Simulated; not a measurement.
# Calculated records

```
! title: BiP (model cell, started as CsCl type): from the cell to its phonons
! method: DFT PBEsol, scalar-relativistic, plane waves, PAW
! program: unnamed code
! settings of one run: cutoff 420 eV, 12×12×12 k-mesh, 4×4×4 q-mesh, Methfessel-Paxton occupations, smearing width 0.2 eV
! cost: 4 runs, 2.9 min in all on 4 threads of Arm Neoverse V2, shared host (the runs of this entry)
! notes: The structure was built from a prototype and need not be the compound’s stable phase. The program’s warnings: eigensolver not converged and vibrations at or below zero. With no gap, or one that is small against the smearing, the frequencies hang on the k mesh and the smearing, most of all near Kohn anomalies. Spin-orbit coupling is left out, which can matter for the heavy elements here. A phonon run warned that its eigensolver left some bands unconverged in a pass. The starting cell was built on a prototype and not taken from a measurement, so the phase need not exist. These are harmonic frequencies at zero temperature: [rest of the remark cut]
! space group after relaxation (within 0.01 Å): Pm-3m
! volume per atom: 21.9 Å³
! electronic character: no gap on this mesh
! highest optical mode at the zone centre (no LO-TO term): -63.3 cm⁻¹
! lowest optical zone-centre mode: -63.3 cm⁻¹
! lowest mode on the q mesh (acoustic modes at Γ apart): -141 cm⁻¹
! highest frequency on the path or at a solved wavevector: 184 cm⁻¹
! imaginary modes on the 4×4×4 q mesh: yes
CELL_PARAMETERS angstrom
3.52745 0.00000 0.00000
0.00000 3.52745 0.00000
0.00000 0.00000 3.52745
ATOMIC_POSITIONS crystal
Bi 0.00000 0.00000 0.00000
P 0.50000 0.50000 0.50000
```

[Logs are printed without paths, hosts, clocks, repeated set-up lines and the standing remarks that a program may print on its own settings, such as how far it seeks lower states.]

[Hosts, paths, dates, database ids (printed as entryN), source tags and the programs' standing remarks are cut or masked in the printed files.]
